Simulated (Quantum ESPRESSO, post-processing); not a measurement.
# 1T-BiTeBr, 2 layers, AA stacking, stepped through the field along the normal, part 4 of 4

What law, if any, do the results for 1T-BiTeBr, 2 layers, AA stacking follow against the field along the normal?

Quantum ESPRESSO 7.5; plane-wave DFT, PBE, GBRV ultrasoft pseudopotentials.

So far. Step 2 (Variable-cell relaxation of the reference):  The last row is no step: it is a fresh SCF in the final cell with a new plane-wave basis, -0 meV from the row before. Step 5 (Bands along a path, 0 V/Å): Along this path the valence top lies between K and Γ and the conduction bottom at Γ.

## (7) SCF with pw.x, 0.4 V/Å

Input file m9.scf.in:

```
&control
  prefix = 'm9.scf'
  outdir = './out'
  pseudo_dir = './pseudo'
  calculation = 'scf'
  tprnfor = .true.
  tefield = .true.
  dipfield = .true.
/
&system
  ibrav = 0
  nat = 6
  ntyp = 3
  ecutwfc = 40
  ecutrho = 200
  occupations = 'smearing'
  smearing = 'fd'
  degauss = 0.002
  edir = 3
  emaxpos = 0.97
  eopreg = 0.04
  eamp = 0.00777876
  nbnd = 34
/
&electrons
  conv_thr = 1e-09
  mixing_beta = 0.4
  electron_maxstep = 120
  mixing_mode = 'plain'
  startingpot = 'file'
/
ATOMIC_SPECIES
  Br  79.9040  br_pbe_v1.4.uspp.F.UPF
  Bi  208.9804  bi_pbe_v1.uspp.F.UPF
  Te  127.6000  te_pbe_v1.uspp.F.UPF
CELL_PARAMETERS angstrom
  4.28002683500000 0.00000000000000 0.00000000000000
  -2.14001341800000 3.70661196800000 0.00000000000000
  0.00000000000000 0.00000000000000 26.42164620000000
ATOMIC_POSITIONS crystal
  Br  0.666666666700 0.333333333300 0.306042879300
  Bi  0.000000000000 0.000000000000 0.375668389800
  Te  0.333333333300 0.666666666700 0.442380237500
  Br  0.666666666700 0.333333333300 0.554405145800
  Bi  0.000000000000 0.000000000000 0.623941618000
  Te  0.333333333300 0.666666666700 0.690651803800
K_POINTS automatic
  6 6 1 0 0 0
```

The run is started by

```
$ cp -r out/m0.scf.save out/m9.scf.save
$ OMP_NUM_THREADS=1 mpirun -n 4 pw.x -nk 2 -in m9.scf.in > m9.scf.out
```

Log:

```text
[banner, memory and clock lines left out]
Program PWSCF v.7.5 starts
[...]
number of electrons       =        56.00
     number of Kohn-Sham states=           34
     kinetic-energy cutoff     =      40.0000  Ry
     charge density cutoff     =     200.0000  Ry
[...]
number of k points=    20  Fermi-Dirac smearing, width (Ry)=  0.0020
[...]
Dense  grid:   135165 G-vectors     FFT dimensions: (  40,  40, 225)
[...]
The initial density is read from file :
[...]
negative rho (up, down):  8.958E-02 0.000E+00
[...]
Starting wfcs are   34 randomized atomic wfcs
[...]
negative rho (up, down):  9.038E-02 0.000E+00
[...]
estimated scf accuracy    <       0.84837222 Ry
[...]
negative rho (up, down):  8.912E-02 0.000E+00
[...]
estimated scf accuracy    <     355.58372694 Ry
[...]
negative rho (up, down):  8.875E-02 0.000E+00
[...]
estimated scf accuracy    <       0.25581331 Ry
[...]
negative rho (up, down):  8.870E-02 0.000E+00
[...]
estimated scf accuracy    <       0.11345425 Ry
[...]
negative rho (up, down):  8.863E-02 0.000E+00
[...]
estimated scf accuracy    <       0.09607090 Ry
[...]
negative rho (up, down):  8.860E-02 0.000E+00
[...]
estimated scf accuracy    <       0.07984303 Ry
[...]
negative rho (up, down):  8.857E-02 0.000E+00
[...]
estimated scf accuracy    <       0.05895507 Ry
[...]
negative rho (up, down):  8.856E-02 0.000E+00
[...]
estimated scf accuracy    <       0.04630491 Ry
[...]
negative rho (up, down):  8.853E-02 0.000E+00
[...]
estimated scf accuracy    <       0.03821063 Ry
[...]
negative rho (up, down):  8.862E-02 0.000E+00
[...]
estimated scf accuracy    <       0.02674848 Ry
[...]
negative rho (up, down):  8.973E-02 0.000E+00
[...]
estimated scf accuracy    <       0.00508823 Ry
[...]
negative rho (up, down):  8.972E-02 0.000E+00
[...]
estimated scf accuracy    <       0.00002065 Ry
[...]
negative rho (up, down):  8.973E-02 0.000E+00
[...]
estimated scf accuracy    <       0.00001125 Ry
[...]
negative rho (up, down):  8.965E-02 0.000E+00
[...]
estimated scf accuracy    <       0.00000432 Ry
[...]
negative rho (up, down):  8.966E-02 0.000E+00
[...]
estimated scf accuracy    <       0.00000343 Ry
[...]
negative rho (up, down):  8.965E-02 0.000E+00
[...]
estimated scf accuracy    <       0.00000101 Ry
[...]
negative rho (up, down):  8.964E-02 0.000E+00
[...]
estimated scf accuracy    <       0.00000064 Ry
[...]
negative rho (up, down):  8.964E-02 0.000E+00
[...]
estimated scf accuracy    <       0.00000015 Ry
[...]
negative rho (up, down):  8.964E-02 0.000E+00
[...]
estimated scf accuracy    <       0.00000002 Ry
[...]
negative rho (up, down):  8.964E-02 0.000E+00
[...]
estimated scf accuracy    <          8.3E-09 Ry
[...]
negative rho (up, down):  8.964E-02 0.000E+00
[...]
Computed dipole along edir(3) :
        Dipole                1.0057 Ry au,          2.5563 Debye
        Dipole field          0.0045 Ry au,
        E field amplitude [Ha a.u.]:  7.7788E-03
        Potential amp.        0.3174 Ry
        Total length         47.9325 bohr
[...]
the Fermi energy is     0.4408 ev
!    total energy              =    -517.46256878 Ry
     estimated scf accuracy    <          2.8E-10 Ry
     smearing contrib. (-TS)   =      -0.00000000 Ry
     internal energy E=F+TS    =    -517.46256878 Ry
[...]
one-electron contribution =   -1827.28173565 Ry
     hartree contribution      =     928.93551290 Ry
     xc contribution           =    -210.32043419 Ry
     ewald contribution        =     591.21524121 Ry
     electric field correction =      -0.01115305 Ry
     convergence has been achieved in  21 iterations
     negative rho (up, down):  8.964E-02 0.000E+00
[...]
Total force =     0.008808     Total SCF correction =     0.000041
[...]
```

Run time: 2 min. Hardware: 4 MPI ranks of Arm Neoverse V1, shared host; peak memory 0.88 GiB; 8 min of CPU time.

Read from the output:

| Quantity | Value |
| --- | --- |
| free energy | -7040.4369 eV |
| Fermi energy | 0.4408 eV |
| dipole along the normal | 0.5322 e·Å |
| valence top, on the run's zero | -0.2638 eV |
| conduction bottom, on the run's zero | 1.092 eV |
| gap by band count | 1.356 eV |

## (8) SCF with pw.x, -0.4 V/Å

m10.scf.in, as its differences from the input of step 7:

```diff
@@ -1,3 +1,3 @@
 &control
-  prefix = 'm9.scf'
+  prefix = 'm10.scf'
   outdir = './out'
@@ -21,3 +21,3 @@
   eopreg = 0.04
-  eamp = 0.00777876
+  eamp = -0.00777876
   nbnd = 34
```

The run is started by

```
$ cp -r out/m0.scf.save out/m10.scf.save
$ OMP_NUM_THREADS=1 mpirun -n 4 pw.x -nk 2 -in m10.scf.in > m10.scf.out
```

Log:

```text
[banner, memory and clock lines left out]
Program PWSCF v.7.5 starts
[...]
number of electrons       =        56.00
     number of Kohn-Sham states=           34
     kinetic-energy cutoff     =      40.0000  Ry
     charge density cutoff     =     200.0000  Ry
[...]
number of k points=    20  Fermi-Dirac smearing, width (Ry)=  0.0020
[...]
Dense  grid:   135165 G-vectors     FFT dimensions: (  40,  40, 225)
[...]
The initial density is read from file :
[...]
negative rho (up, down):  8.958E-02 0.000E+00
[...]
Starting wfcs are   34 randomized atomic wfcs
[...]
negative rho (up, down):  8.973E-02 0.000E+00
[...]
estimated scf accuracy    <      11.31609354 Ry
[...]
negative rho (up, down):  8.706E-02 0.000E+00
[...]
estimated scf accuracy    <    3191.35055177 Ry
[...]
negative rho (up, down):  8.788E-02 0.000E+00
[...]
estimated scf accuracy    <     109.21041729 Ry
[...]
negative rho (up, down):  8.796E-02 0.000E+00
[...]
estimated scf accuracy    <       0.52842188 Ry
[...]
negative rho (up, down):  8.774E-02 0.000E+00
[...]
estimated scf accuracy    <       0.07144151 Ry
[...]
negative rho (up, down):  8.762E-02 0.000E+00
[...]
estimated scf accuracy    <       0.05801818 Ry
[...]
negative rho (up, down):  8.756E-02 0.000E+00
[...]
estimated scf accuracy    <       0.04422816 Ry
[...]
negative rho (up, down):  8.753E-02 0.000E+00
[...]
estimated scf accuracy    <       0.03397132 Ry
[...]
negative rho (up, down):  8.756E-02 0.000E+00
[...]
estimated scf accuracy    <       0.02073615 Ry
[...]
negative rho (up, down):  8.773E-02 0.000E+00
[...]
estimated scf accuracy    <       0.01602660 Ry
[...]
negative rho (up, down):  8.894E-02 0.000E+00
[...]
estimated scf accuracy    <       0.00198836 Ry
[...]
negative rho (up, down):  8.969E-02 0.000E+00
[...]
estimated scf accuracy    <       0.00011719 Ry
[...]
negative rho (up, down):  8.943E-02 0.000E+00
[...]
estimated scf accuracy    <       0.00006929 Ry
[...]
negative rho (up, down):  8.937E-02 0.000E+00
[...]
estimated scf accuracy    <       0.00000296 Ry
[...]
negative rho (up, down):  8.949E-02 0.000E+00
[...]
estimated scf accuracy    <       0.00000133 Ry
[...]
negative rho (up, down):  8.949E-02 0.000E+00
[...]
estimated scf accuracy    <       0.00000020 Ry
[...]
negative rho (up, down):  8.949E-02 0.000E+00
[...]
estimated scf accuracy    <       0.00000003 Ry
[...]
negative rho (up, down):  8.950E-02 0.000E+00
[...]
estimated scf accuracy    <          2.7E-09 Ry
[...]
negative rho (up, down):  8.950E-02 0.000E+00
[...]
Computed dipole along edir(3) :
        Dipole               -0.4991 Ry au,         -1.2687 Debye
        Dipole field         -0.0022 Ry au,
        E field amplitude [Ha a.u.]: -7.7788E-03
        Potential amp.       -0.5331 Ry
        Total length         47.9325 bohr
[...]
the Fermi energy is     0.2462 ev
!    total energy              =    -517.45460751 Ry
     estimated scf accuracy    <          7.2E-10 Ry
     smearing contrib. (-TS)   =      -0.00000000 Ry
     internal energy E=F+TS    =    -517.45460750 Ry
[...]
one-electron contribution =   -1826.77455551 Ry
     hartree contribution      =     928.41979269 Ry
     xc contribution           =    -210.30842747 Ry
     ewald contribution        =     591.21524121 Ry
     electric field correction =      -0.00665842 Ry
     convergence has been achieved in  19 iterations
     negative rho (up, down):  8.950E-02 0.000E+00
[...]
Total force =     0.009815     Total SCF correction =     0.000116
[...]
```

The job ended after 2.1 min (4 MPI ranks; peak memory 0.86 GiB; 8.5 min of CPU time).

Read from the output:

- free energy: -7040.3286 eV
- Fermi energy: 0.2462 eV
- dipole along the normal: -0.2641 e·Å
- valence top, on the run's zero: -0.1802 eV
- conduction bottom, on the run's zero: 0.6221 eV
- gap by band count: 0.8023 eV

## (9) The series side by side

The series in one table, energies over the lowest:

```csv
the field along the normal,dipole (e Å),gap along the path (eV),"upper vacuum line at the top atoms, over the zero (eV)","lower vacuum line at the bottom atoms, over the zero (eV)",energy (eV)
-0.4 V/Å,-0.2641,0.7556,5.21,6.263,0.1083
-0.3 V/Å,-0.1636,0.8193,5.15,6.334,0.1297
-0.2 V/Å,-0.06335,0.8855,5.095,6.406,0.1410
-0.1 V/Å,0.0365,0.9539,5.045,6.478,0.1424
-0.05 V/Å,0.08642,0.9883,5.021,6.515,0.1393
0 V/Å,0.136,1.025,4.999,6.551,0.1337
0.05 V/Å,0.1859,1.058,4.976,6.589,0.1257
0.1 V/Å,0.2355,1.091,4.955,6.625,0.1152
0.2 V/Å,0.3344,1.16,4.916,6.699,0.0867
0.3 V/Å,0.4334,1.227,4.878,6.773,0.0483
0.4 V/Å,0.5322,1.29,4.843,6.849,0.0000
```

## (10) The arithmetic

4πα/A = 180.95 × 0.9948 e Å²/V / 15.864 Å² = 11.35 Å.

In linear response the energy changes by −(p₀ + p)E/2: at 0.2 V/Å, −(0.1360 + 0.3344) × 0.2/2 = -0.0470 eV; the runs give -0.0471 eV.

## (11) Outcome

```
4πα/A from the weak fields                                                       : 11.35 Å
gap along the path, at -0.4 V/Å and at 0.4 V/Å                                   : 0.76, 1.29 eV
upper vacuum line at the top atoms, over the zero, at -0.4 V/Å and at 0.4 V/Å    : 5.21, 4.84 eV
lower vacuum line at the bottom atoms, over the zero, at -0.4 V/Å and at 0.4 V/Å : 6.26, 6.85 eV
```

In words: The series holds 11 members; 4πα/A from the weak fields: 11.35 Å (PBE, GBRV ultrasoft). The strongest fields leave the weak-field line by 0.6 % of the induced dipole. From -0.4 V/Å to 0.4 V/Å the gap along the path rises from 0.76 to 1.29 eV. From -0.4 V/Å to 0.4 V/Å the upper vacuum line at the top atoms, over the zero falls from 5.21 to 4.84 eV. From -0.4 V/Å to 0.4 V/Å the lower vacuum line at the bottom atoms, over the zero rises from 6.26 to 6.85 eV. Ions are held; semilocal gaps are too small; in strong fields empty levels can belong to the vacuum; one stacking.

[Logs are printed without paths, hosts, clocks, repeated set-up lines and the standing remarks that a program may print on its own settings, such as how far it seeks lower states.]

[Hosts, paths, dates, database ids (printed as entryN), source tags and the programs' standing remarks are cut or masked in the printed files.]

[Maps of the electrostatic potential energy from the unnamed code leave out the sawtooth potential of an applied field or a dipole correction, so their vacuum need not be flat; planar profiles and work functions include it.]
